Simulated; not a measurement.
## Mg3SnO (built on the sites of a database entry of Sr3SnO): heat capacity C_V against temperature, fitted and tested on a withheld row

System: Mg3SnO (built on the sites of a database entry of Sr3SnO), 3 Mg, 1 Sn and 1 O in the cell, space group Pm-3m. Cell as run: a = 4.437, b = 4.437, c = 4.437 Å, angles 90.0, 90.0, 90.0°, 5 atoms. From the study “Lattice dynamics of Mg3SnO (built on the sites of a database entry of Sr3SnO)”.

Method: DFT RPBE, scalar-relativistic, plane waves, PAW. Settings shared by all rows: cutoff 420 eV, 8×8×8 k-mesh, 4×4×4 q-mesh, Methfessel-Paxton occupations, smearing width 0.2 eV. The program's warnings: eigensolver not converged. Spin-orbit coupling is left out, which can matter for the heavy elements here. A phonon run warned that its eigensolver left some bands unconverged in a pass. The starting cell was built on a prototype and not taken from a measurement, so the phase need not exist. These are harmonic frequencies at zero temperature: anharmonic shifts, linewidths and thermal expansion are left out.

Harmonic thermodynamic functions per atom, from the density of states. Interpolated from a 4×4×4 q mesh.

Computed values, one withheld:

```
temperature (K)  heat capacity C_V (J/mol-atom/K)
              0                              0.00
             50                              5.54
            100                             13.95
            200                             20.97
            300                                 ?
            400                             23.83
            500                             24.22
            600                             24.44
            700                             24.57
            800                             24.65
            900                             24.71
           1000                             24.76
```

Choose a law, fit it, and give the withheld heat capacity C_V (temperature = 300 K).

**Law.** At high temperature the harmonic heat capacity approaches 3R as C_V = 3R (1 − Θ²/20T² + b/T⁴), a parabola in 1/T², with Θ the second-moment Debye temperature. Only rows above 0.85 × 3R are used. In symbols, C_V = c0 + c1 w + c2 w², w = 10⁴/T², with heat capacity C_V in J/mol-atom/K.

**Fit.** Least squares on 7 rows gives c0 = 24.9368, c1 = -18.2063 and c2 = 7.9339.

```
temperature (K)         w  computed     fit  computed − fit
            400    0.0625     23.83  23.830           0.000
            500      0.04     24.22  24.221          -0.001
            600  0.027778     24.44  24.437           0.003
            700  0.020408     24.57  24.569           0.001
            800  0.015625     24.65  24.654          -0.004
            900  0.012346     24.71  24.713          -0.003
           1000      0.01     24.76  24.756           0.004
```

The intercept, 24.94, stands against 3R = 24.94 J/(mol K). From the linear term, Θ = √(−20 × 10⁴ c1 / c0) = 382 K.

**Prediction.** At temperature = 300 K, w = 0.11111, so the law predicts 23.012 J/mol-atom/K. The computed value is 23.02 J/mol-atom/K, 0.008 above the prediction (under 0.1 % of it). The row lies beyond the fitted rows, so this is an extrapolation. The miss is 2.8 times the rms residual of the fit, 0.003.

The run (DFPT phonons, RPBE, Mg3SnO, 5 atoms, k-mesh 8×8×8, cutoff 420 eV, q-mesh 4×4×4) took 6 min on 8 threads of Intel Xeon Platinum 8375C at 2.90GHz (Ice Lake), shared host.

[Logs are printed without paths, hosts, clocks, repeated set-up lines and the standing remarks that a program may print on its own settings, such as how far it seeks lower states.]

[Hosts, paths, dates, database ids (printed as entryN), source tags and the programs' standing remarks are cut or masked in the printed files.]
